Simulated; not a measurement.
# Photoemission of amorphous SiO, part 6 of 7

Wanted: XPS lines and valence band of amorphous SiO, from a random start taken through short hot and cool dynamics.

DFT, PBE, plane-wave PAW, scalar-relativistic; PAW set soft_1.

So far. Step 5 (Dynamics at 300 K): Beyond half the shortest lattice vector, 4.5 Å, g(r) counts periodic images.

**7. Valence states**

The base run gives the projected DOS, from which the spectra are built.

The input, input.yaml:

```yaml
crystal:
  lattice:
    - [8.9421172301, 0.0, 0.0]
    - [0.0, 8.9421172301, 0.0]
    - [0.0, 0.0, 8.9421172301]
  atoms:
    - { symbol: Si, position: [0.5683476479, 1.0849529681, 0.5428756229] }
    - { symbol: Si, position: [0.4100339422, 0.2856374089, 0.3344144762] }
    - { symbol: Si, position: [0.5844463708, 0.0714581113, -0.1214813689] }
    - { symbol: Si, position: [0.7757452275, 0.8038006021, 0.0017706286] }
    - { symbol: Si, position: [0.8380598306, 0.2425176481, 0.2082222065] }
    - { symbol: Si, position: [0.8270632534, 0.0093316627, 0.8494386415] }
    - { symbol: Si, position: [0.617359671, 1.2707426083, 0.0509825585] }
    - { symbol: Si, position: [1.0335506336, 1.263822371, -0.0774229455] }
    - { symbol: Si, position: [0.5283890865, 0.693967634, 0.1138208005] }
    - { symbol: Si, position: [0.6527932586, 0.369039079, 0.7599341639] }
    - { symbol: Si, position: [0.0434925419, 0.4891527216, 0.6607292478] }
    - { symbol: Si, position: [0.3659189033, 0.7483757691, 0.3233673103] }
    - { symbol: Si, position: [0.4260487743, 0.8670572704, 0.9223105674] }
    - { symbol: Si, position: [1.208531307, 0.9868290836, 0.8353710106] }
    - { symbol: Si, position: [0.839942911, 0.7094274602, 0.5289409695] }
    - { symbol: Si, position: [-0.1267275984, -0.0167808542, 0.4299285089] }
    - { symbol: Si, position: [0.5229631535, 0.6626121211, 0.657659359] }
    - { symbol: Si, position: [0.3046900743, 0.5152880681, 0.4152907524] }
    - { symbol: Si, position: [-0.0070287438, 0.8146436024, -0.146295213] }
    - { symbol: Si, position: [0.2187246117, 1.0291821202, 0.4845608164] }
    - { symbol: Si, position: [0.8302132984, 0.4321757846, 0.5229411184] }
    - { symbol: O, position: [0.8990731257, 0.1840185791, -0.1732474373] }
    - { symbol: O, position: [0.0722673153, 0.4207696945, 0.8309873294] }
    - { symbol: O, position: [0.8476532613, 0.0635739918, 0.2626904719] }
    - { symbol: O, position: [0.2006626122, 0.4877508801, 0.5658372841] }
    - { symbol: O, position: [-0.0170138709, 0.677395808, 0.6745610758] }
    - { symbol: O, position: [0.2780944358, 1.1615922162, 0.3714013668] }
    - { symbol: O, position: [0.520998754, 0.4944180774, 0.7258139624] }
    - { symbol: O, position: [-0.0218476525, 0.2927825788, 0.0954854527] }
    - { symbol: O, position: [0.0375786424, 1.0371733657, 0.4816228939] }
    - { symbol: O, position: [0.2587443755, 0.8654781172, 0.414708823] }
    - { symbol: O, position: [0.5632858024, 0.1989883707, 0.7209938292] }
    - { symbol: O, position: [0.4484083147, 0.6372765114, 0.4852139309] }
    - { symbol: O, position: [0.2534726661, 1.0464028766, 0.6631029814] }
    - { symbol: O, position: [0.4619737221, 1.2912910781, 0.1572954603] }
    - { symbol: O, position: [0.5577427761, 0.2432042424, 0.433576728] }
    - { symbol: O, position: [0.7575147234, 1.0665482766, 0.5440831563] }
    - { symbol: O, position: [-0.1442766501, 0.3496997253, 0.3581042396] }
    - { symbol: O, position: [0.7090152881, 0.7479133627, 0.1695430658] }
    - { symbol: O, position: [0.4188838881, 0.7644871674, 0.7617153734] }
    - { symbol: O, position: [0.6844458073, 0.739518638, 0.6265973887] }
    - { symbol: O, position: [1.1733781641, 1.1462330009, 0.9271696263] }
kpoints:
  mp_grid: { grid: [2, 2, 2] }
scf:
  occupations: { method: fermi_dirac, width: 0.03 }
  n_extra_bands: 35
hamiltonian:
  xc: pbe
  pseudopotentials: { kind: paw, paw: { folder: soft_1 } }
output:
  forces: true
  dos:
    projected:
      site_lists:
        Si: [0, 1, 2, 3, 4, 5, 6, 7, 8, 9, 10, 11, 12, 13, 14, 15, 16, 17, 18, 19, 20]
        O: [21, 22, 23, 24, 25, 26, 27, 28, 29, 30, 31, 32, 33, 34, 35, 36, 37, 38, 39, 40, 41]
    de: 0.05
    e_range: [-30, 12]
    method: { smearing: { sigma: 0.15, scheme: gaussian } }
  write_density: true
  write_potential: true
  elf: true
  volumetric_format: npy
```

Command:

```bash
$ dft run input.yaml --threads 8 --pin off --max-ram 23552MiB --backend cpu --events-out ev --progress --plain --runs-dir out
```

Numbers of over 12 decimals in the logs are rounded to 6 here.

Output:

```text
[...]
Crystal: 42 atoms, lattice volume = 715.025 Å³
Basis set: ecut = 420 eV, 13949 PW (Γ), exchange–correlation on 120×120×120 points (8 copies of the dense FFT grid, shifted against one another)
Bands: 140, of which v1, the nominal top of the filled ones, is band 105 counted from 1 (104 counted from 0)
Symmetry: 1 space group operations
[...]
k-points: 8
[...]
SCF iter   1: F=—  HF=-25299.147271 eV  |F-HF|=—  |Δ(HF+E_count)|=         —  Δρ=7.15e-2  dr2=5.95e1  ethr=3.10e-3  ⟨swp⟩=7.6  Hψ=6046  notcnv=0  defer=123
[...]
SCF iter  13: F=-25283.814081 eV  HF=-25283.814081 eV  |F-HF|=1.94e-8  |Δ(HF+E_count)|=   2.50e-7  Δρ=3.28e-6  dr2=7.19e-8  ethr=4.76e-11  ⟨swp⟩=25.1  Hψ=11835  notcnv=0
SCF 1 converged in 13 iterations: F = -25283.814081 eV  dr2 = 7.19e-8
[...]
SCF converged after 13 iterations
Free energy (F): -25283.814081 eV
[...]
Internal energy: -25283.813260 eV  (E = F + TS)
E sigma→0 (E₀):  -25283.813670 eV
Entropy (-TS):   -0.000821 eV (-0.020 meV/atom)
Fermi energy:    4.881720 eV
[...]
--- Forces (eV/Å), atoms counted from 1 ---
  atom   1  Si     0.00705950    -0.00027557     0.00799265
  atom   2  Si     0.00099931    -0.02993677     0.01930548
  atom   3  Si     0.00936463     0.01758881    -0.02137270
  atom   4  Si     0.00839429     0.02862372    -0.00772379
  atom   5  Si    -0.00198851     0.00475222    -0.00384774
  atom   6  Si     0.02016669    -0.03551177     0.02768724
  atom   7  Si    -0.02014946    -0.00123496     0.01713167
  atom   8  Si    -0.01595901    -0.00133481     0.00322512
  atom   9  Si    -0.02933334     0.00459732     0.00542218
  atom  10  Si     0.00931746     0.00546066    -0.00742110
  atom  11  Si    -0.00072053    -0.01064105    -0.01510613
  atom  12  Si    -0.01509678    -0.01068075     0.04156770
  atom  13  Si     0.00293028    -0.02399526    -0.00503529
  atom  14  Si    -0.01278149     0.00736441    -0.01211225
  atom  15  Si     0.02015437    -0.00440882     0.00484458
  atom  16  Si     0.01585465     0.01388096    -0.00797191
  atom  17  Si    -0.02419195    -0.02025218    -0.01281036
  atom  18  Si    -0.02553599    -0.02108317    -0.02691686
  atom  19  Si    -0.00730630     0.00640724    -0.01621972
  atom  20  Si     0.00439917     0.00124727     0.01073410
  atom  21  Si    -0.01674951     0.00466715     0.00759669
  atom  22  O     -0.01090893     0.00254498     0.00673871
  atom  23  O      0.00823873     0.00688439    -0.00014110
  atom  24  O     -0.00693042    -0.03398871     0.01773287
  atom  25  O      0.01033733     0.02093192     0.00966115
  atom  26  O     -0.00326022     0.01581437     0.00674065
  atom  27  O      0.00336550    -0.00309720     0.03795694
  atom  28  O      0.00617733     0.01880938     0.01275462
  atom  29  O      0.00220375    -0.01073315     0.00624950
  atom  30  O     -0.00883665     0.00274366    -0.02608870
  atom  31  O      0.02173391     0.02633291    -0.04576957
  atom  32  O     -0.01923611    -0.02053652    -0.00271005
  atom  33  O      0.01953558     0.02019621     0.02118308
  atom  34  O      0.00075304    -0.02168769    -0.00694516
  atom  35  O      0.01172356    -0.00648573    -0.02857204
  atom  36  O     -0.01727382     0.01001019    -0.01806829
  atom  37  O     -0.00373010     0.00680913    -0.00398635
  atom  38  O      0.01401407     0.00154013    -0.00204136
  atom  39  O      0.02759528     0.00890429    -0.00829527
  atom  40  O     -0.00693082     0.00620910    -0.00576068
  atom  41  O      0.00886832     0.01223428     0.00922643
  atom  42  O      0.01373551     0.00132859     0.01113676
  max |Σ_I F_I| component: 2.83e-5 eV/Å
--- Band table (eV; the first three rows and the last of 8) ---
  k-point 0: bands = [... 101 lower, 3.7091, 3.8619, 3.9685, 4.2119, 5.1460, 5.9010, 6.1973, 6.2946, ... 31 higher]
  k-point 1: bands = [... 101 lower, 3.7216, 3.8173, 4.0277, 4.1907, 5.0522, 5.9629, 6.1418, 6.3517, ... 31 higher]
  k-point 2: bands = [... 101 lower, 3.7062, 3.7695, 3.9266, 4.1166, 5.2148, 5.9385, 6.1014, 6.3336, ... 31 higher]
  k-point 7: bands = [... 101 lower, 3.6061, 3.7902, 4.0335, 4.6189, 5.3247, 5.8709, 6.0013, 6.1723, ... 31 higher]
```

Wall time 15 s (8 threads of Arm Neoverse V2, shared host); peak memory 3.4 GiB; 2 min of CPU time.

Numbers from this step:

| Item | Value |
| --- | --- |
| gap on the k-mesh | 0.3103 eV |
| zero of energy | valence-band maximum |
| share of occupied states in no projected shell | 0.0133 of the occupied states in the window |

The DOS has structure finer than the step of the table below, so its rows give means over 1 eV, whole bins alone (the curve runs from -24.4 to 5.37 eV). Peaks (eV: height): total -20.6: 32.0, -8.4: 17.7, -5.0: 33.6, 5.0: 17.1; O 2p -8.4: 11.1, -5.0: 27.1, -2.9: 5.28; Si 3p -0.9: 7.32, 1.9: 8.53, 3.7: 9.39, 5.0: 8.62; Si 3s -21.9: 3.18, -11.6: 3.25, -10.7: 4.49, -9.9: 3.74; O 2s -22.4: 4.78, -20.6: 24.8.

The DOS by E, zero at the valence-band maximum; means over each step; values in states/eV/cell:

```tsv
E (eV)	total	O 2p	Si 3p	Si 3s	O 2s
-23	0.660	0.00706	0.0758	0.128	0.442
-22	9.88	0.130	1.08	1.88	6.68
-21	22.3	0.205	3.58	1.49	16.9
-20	9.16	0.0968	1.52	0.307	7.18
-19	0	0	0	0	0
-18	0	0	0	0	0
-17	0	0	0	0	0
-16	0	0	0	0	0
-15	0	0	0	0	0
-14	0	0	0	0	0
-13	0.00171	9.2e-4	9.5e-5	6.5e-4	3.0e-5
-12	4.70	2.56	0.264	1.72	0.0977
-11	9.09	4.43	0.908	3.40	0.249
-10	10.2	5.45	1.43	2.90	0.288
-9	11.6	7.14	2.16	1.93	0.228
-8	14.3	9.65	3.13	1.12	0.231
-7	14.6	9.00	3.84	1.10	0.428
-6	23.2	16.5	4.52	1.23	0.646
-5	31.7	25.6	3.84	1.32	0.421
-4	22.6	18.5	2.35	1.19	0.207
-3	8.15	3.49	2.90	1.44	0.104
-2	8.03	2.23	4.59	0.853	0.0847
-1	8.43	1.63	4.95	1.45	0.130
0	2.71	0.315	1.55	0.642	0.0654
1	5.40	0.536	3.29	0.817	0.303
2	12.1	1.06	7.23	1.69	0.782
3	13.4	1.16	7.68	1.83	0.767
4	15.2	1.25	8.23	1.98	0.828
```

Simulated valence spectra by photon energy, shown to 13 eV, since a deeper line would dwarf them at some energies; the 100 % can be that line's tail at the edge; this run's widths, added to any smearing of the DOS itself: Gaussian 0.6 eV, Lorentzian 0.1 eV. The intensity by binding energy, zero at the valence-band maximum; values in % of the maximum within 13 eV:

```tsv
binding energy (eV)	21.2 eV	60 eV	1486.7 eV	5414.7 eV	5950 eV
-1.0	0.225	0.254	0.746	0.606	0.601
-0.5	0.451	0.570	2.71	2.33	2.31
0.0	1.54	2.11	12.6	10.9	10.8
0.5	4.75	6.28	34.3	29.7	29.5
1.0	8.66	11.2	55.7	47.2	46.9
1.5	8.51	10.4	36.2	27.2	26.9
2.0	10.8	12.7	39.2	29.7	29.4
2.5	12.2	13.8	43.9	36.7	36.4
3.0	17.0	18.5	52.2	45.1	44.9
3.5	35.2	35.7	47.7	36.3	36.0
4.0	71.5	71.4	65.2	42.0	41.3
4.5	94.5	94.2	77.9	45.8	44.9
5.0	99.7	99.7	89.2	53.5	52.5
5.5	86.5	87.2	89.0	55.3	54.3
6.0	64.4	66.0	83.5	54.6	53.6
6.5	50.6	52.6	80.4	55.3	54.4
7.0	36.0	37.7	61.5	43.6	42.9
7.5	33.8	35.1	54.0	38.7	38.2
8.0	39.2	40.2	53.4	37.5	37.0
8.5	37.4	38.7	67.9	54.7	54.3
9.0	28.9	30.2	66.3	57.6	57.3
9.5	22.9	24.5	72.3	67.1	67.0
10.0	23.7	25.8	91.0	87.6	87.5
10.5	21.6	24.0	97.8	96.7	96.7
11.0	13.6	19.8	91.9	92.8	92.8
11.5	-	17.5	73.7	74.4	74.4
12.0	-	11.5	47.1	47.7	47.8
12.5	-	3.18	13.0	13.1	13.2
```

Maxima picked by a test of local sharpness, so broad peaks and shoulders can be missing; peaks within 0.45 eV of a curve's cut are left out. Valence peaks, by row:

```tsv
photon energy (eV)	binding energy (eV)	height (% of the maximum within 13 eV)	main shell	its share (%)
21.2	10.05	23.79	O 2p	94.8
21.2	8.152	39.9	O 2p	97.43
21.2	4.902	100	O 2p	98.84
21.2	1.002	8.7	O 2p	82.23
60	20.7	43.59	O 2s	91.16
60	10.05	25.85	O 2p	85.31
60	8.201	40.99	O 2p	92.2
60	4.952	100	O 2p	96.1
60	1.002	11.26	O 2p	61.82
1487	20.7	771.4	O 2s	95.43
1487	10.7	100	Si 3s	79.54
1487	8.601	68.49	Si 3s	58.93
1487	6.252	84.08	Si 3s	33.33
1487	5.252	90.48	O 2p	35.46
1487	2.852	54.22	Si 3s	65.85
1487	0.9515	56.85	Si 3s	62.94
5415	20.7	578.1	O 2s	94.67
5415	10.7	100	Si 3s	90.08
5415	6.351	56.88	Si 3s	56.67
5415	5.452	55.38	Si 3s	58.79
5415	2.852	47.04	Si 3s	85.96
5415	0.9015	48.55	Si 3s	84.06
5950	20.7	565.7	O 2s	94.58
5950	10.7	100	Si 3s	90.46
5950	6.351	55.95	Si 3s	57.84
5950	5.452	54.35	Si 3s	60.16
5950	2.852	46.81	Si 3s	86.73
5950	0.9015	48.27	Si 3s	84.92
```

The intensity has structure finer than the step of the table below, so its rows give means over 1 eV, whole bins alone (the curve runs from -24.4 to 1.47 eV). Peaks (eV: height): Si K-beta -20.7: 69.2, -6.2: 97.0, -1.3: 100.0; Si K-beta, E along x -20.6: 66.3, -6.4: 100, -1.8: 98.2; Si K-beta, E along y -20.8: 65.1, -6.3: 105, -1.1: 122; Si K-beta, E along z -20.7: 77.0, -5.8: 89.4, -1.2: 83.4; Si L2,3 -21.7: 60.1, -10.7: 99.9, -2.9: 42.6, -0.9: 42.3.

Shapes are the site's partial DOS without matrix elements, which overweights lines from ligand s bands. The intensity by emission energy less the core level's binding energy, zero at the valence-band maximum; means over each step; 7 of 9 lines; values in % of the unpolarised maximum:

```tsv
emission energy less the core level's binding energy (eV)	Si K-beta	Si K-beta, E along x	Si K-beta, E along y	Si K-beta, E along z	Si L2,3	O K	O K, E along x
-23	6.53	5.59	6.11	7.90	7.11	0.120	0.130
-22	27.2	24.1	27.7	29.8	48.3	0.541	0.636
-21	61.2	57.6	58.8	67.2	42.0	0.826	0.988
-20	37.2	38.5	29.4	43.7	10.5	0.463	0.475
-19	5.73	6.00	4.56	6.63	0.200	0.101	0.101
-18	2.02	2.03	1.81	2.23	0.0395	0.0979	0.0968
-17	1.35	1.35	1.28	1.43	0.0338	0.118	0.116
-16	1.19	1.19	1.17	1.21	0.0372	0.150	0.147
-15	1.26	1.26	1.27	1.25	0.0498	0.206	0.200
-14	1.59	1.59	1.63	1.54	0.0867	0.324	0.312
-13	2.90	2.79	3.14	2.76	3.27	1.33	1.30
-12	9.03	8.53	10.1	8.49	47.2	10.0	9.64
-11	21.7	21.3	23.1	20.6	92.2	18.1	16.5
-10	34.6	36.6	36.4	30.7	83.9	23.0	20.3
-9	51.3	51.2	50.1	52.6	55.2	29.9	26.4
-8	69.6	74.0	64.6	70.2	34.0	38.0	34.4
-7	85.2	94.6	88.2	72.9	31.3	40.4	40.1
-6	95.0	96.0	101	87.8	34.9	68.0	72.6
-5	82.7	79.2	89.6	79.4	36.3	96.5	107
-4	61.8	60.3	63.1	62.0	33.8	69.8	68.0
-3	70.1	72.9	69.5	68.0	39.1	21.1	22.1
-2	94.0	95.3	109	77.9	27.4	10.2	11.6
-1	91.9	84.8	113	78.4	35.9	6.76	6.54
0	36.3	38.4	37.0	33.5	12.2	1.93	1.75
```

Table of broadened DOS, unweighted empty DOS by E, zero at the valence-band maximum; read off at these points:

E (eV), broadened DOS, unweighted empty DOS (states/eV/cell) and a bar:
```
    -0.93        0.0 
    -0.73        0.0 
    -0.53        0.0 
    -0.33        0.1 
    -0.13        0.4 #
    -0.03        0.7 #
     0.07        1.2 ##
     0.27        2.3 ####
     0.47        2.9 #####
     0.67        2.8 #####
     0.87        3.6 #######
     1.07        5.9 ###########
     1.27        8.7 ################
     1.47       10.7 ####################
     1.67       11.8 ######################
     1.87       12.1 #######################
     1.97       12.0 #######################
     2.17       11.9 #######################
     2.37       12.3 #######################
     2.57       12.8 ########################
     2.77       13.1 #########################
     2.97       13.4 ##########################
     3.17       13.8 ##########################
     3.37       14.3 ###########################
     3.57       15.0 #############################
     3.77       15.4 #############################
     3.97       15.2 #############################
     4.17       14.9 ############################
     4.37       14.9 ############################
     4.57       15.4 #############################
     4.77       15.8 ##############################
```

ELF in the bc plane at fractional x = 0.838, with atoms of Si and O within 0.2 Å of it. It is the smooth field of the valence electrons, not physical close to the nuclei.

Ten even steps from '0' (0.00) to '9' (0.97), each cell a mean:
```
7521100000000002578766788
5433442100000002578865677
3246776200000001367754554
4257887300000000124545664
3257887301110000001246886
5335775101110000000025898
4211331012210000000002576
1000000024431000111000111
2442000256653211222110000
5776300266644444211222112
6777400244444788433366424
6776300233335999755799844
4653101466424899977999952
2221004788743689988999962
3432016866862247767789852
7875216855862002222245535
8677525888862000000000126
8558722576531000001100027
8878623222110000123210026
7775322221000000233320003
2332223331000000123321100
0000133321000000123334431
3100011110000000133335776
7410000000000001356556888
```
Columns run along b (8.9 Å), rows up along c (8.9 Å). Atoms in or near the plane, at fractional coordinates: Si at (0.24, 0.21), Si at (0.01, 0.85), Si at (0.71, 0.53), Si at (0.43, 0.52), O at (0.06, 0.26), O at (0.35, 0.36).

Electrostatic potential energy in the bc plane at fractional x = 0.838, with atoms of Si and O within 0.2 Å of it. With pseudopotentials it is smooth inside the atoms' cores, unlike the true potential.

Values in eV, 13 rows by 16 columns, each cell a mean:
```
-10  -1   5   7   7   7   8   9   9   9   7   1 -15 -16  -2  -4
-19 -21  -6  -4   7   8   8   8   8   9   8   7   3   2  -3 -26
-25 -15  -8  -9   7   8   7   7   8   8   8   8   7   6   1 -21
  0   4   7   8   8   7   7   6   7   7   7   7   7   7   7   3
  7   8   9   9   8   5  -1  -2   3   4   0  -6  -1   5   7   8
  0   0   8   9   6  -7 -25 -24 -11  -1 -23 -22 -24  -1   4   3
-22  -4   7   8   6  -8 -26 -24 -12   1 -21 -23 -22   0  -5 -23
-29  -7   6   7   2 -21 -20  -6   3   6   2  -4   1   4 -12 -29
-18 -14   2   0  -9 -32 -21   6   8   8   8   8   8   7   1 -10
-27 -33 -17 -25 -25 -13   3   8   9   9   9   9   9   8   8   5
  1  -6 -12 -26 -24 -14   5   8   9   9   9   9   8   8   8   9
  9   7   2  -7  -8   2   7   8   9   9   8   5  -1  -1   5   8
  7   7   6   6   6   7   8   9   9   8   7  -2 -23 -24  -3   7
```
Columns run along b (8.9 Å; values clipped at the 3rd and 97th percentile), rows up along c (8.9 Å). Atoms in or near the plane, at fractional coordinates: Si at (0.24, 0.21), Si at (0.01, 0.85), Si at (0.71, 0.53), Si at (0.43, 0.52), O at (0.06, 0.26), O at (0.35, 0.36).

Valence density in the bc plane at fractional x = 0.838, with atoms of Si and O within 0.2 Å of it. It is the smooth field of the valence electrons, not physical close to the nuclei.

Ten steps, logarithmic in the rise over the least value, from '0' (0.0 e/Å³) to '9' (6.9 e/Å³), each cell a mean:
```
3221111100000000123444443
3333332100000000123444444
2345554210000000122333443
2346775311000000012233443
3345765211100000011123343
3334543211110000011112233
2222221111111001111111122
1111100112222111222111111
2222100123333222333211111
3443100123333333333322112
5654210123333444322333223
5654211233223444432343334
4443111345433334433444433
3332113567643223333333432
4432124799742111222223333
5664324799742000011111234
7986434677531000000000124
8997533454310000000100124
6886532332100000011110013
4554322332100000012211012
1222233332000000012221111
1111223321000000012322211
1101122221000000122333322
2111111110000000123333332
```
Columns run along b (8.9 Å), rows up along c (8.9 Å). Atoms in or near the plane, at fractional coordinates: Si at (0.24, 0.21), Si at (0.01, 0.85), Si at (0.71, 0.53), Si at (0.43, 0.52), O at (0.06, 0.26), O at (0.35, 0.36).

Recipe: projected DOS times atomic cross section and asymmetry factor (linear light, 0° from the polarisation), occupied states only, Fermi edge at 77 K, a Lorentzian width of 0.1 eV growing by 0 eV per eV of binding energy, and a resolution of 0.6 eV. Curves are cut 10 eV under the photon energy, above any shell that the free atom's threshold puts out of reach, or at the lower edge of the window: 11.2 eV at 21.2 eV, 24.5 eV at 60 eV, 24.5 eV at 1486.7 eV, 24.5 eV at 5414.7 eV and 24.5 eV at 5950 eV. Matrix elements of the solid and inelastic losses aren't modelled, nor non-dipole terms, which matter above 3 keV.

Share of each shell in the spectrum's area (%), by photon energy:

```tsv
shell	21.2 eV	60 eV	1486.7 eV	5414.7 eV	5950 eV
O 2s	0.0	14.0	63.5	60.7	60.3
O 2p	97.0	78.2	6.7	1.4	1.2
Si 3s	1.3	3.5	25.0	36.4	37.1
Si 3p	1.7	4.3	4.9	1.6	1.4
```

The largest force component on a free atom is 0.046 eV/Å, a little over the usual target of 0.03 eV/Å.

(Part 6 of 7 ends here.)

[Logs are printed without paths, hosts, clocks, repeated set-up lines and the standing remarks that a program may print on its own settings, such as how far it seeks lower states.]

[Hosts, paths, dates, database ids (printed as entryN), source tags and the programs' standing remarks are cut or masked in the printed files.]

[Maps of the electrostatic potential energy from the program leave out the sawtooth potential of an applied field or a dipole correction, so their vacuum need not be flat; work functions include it.]
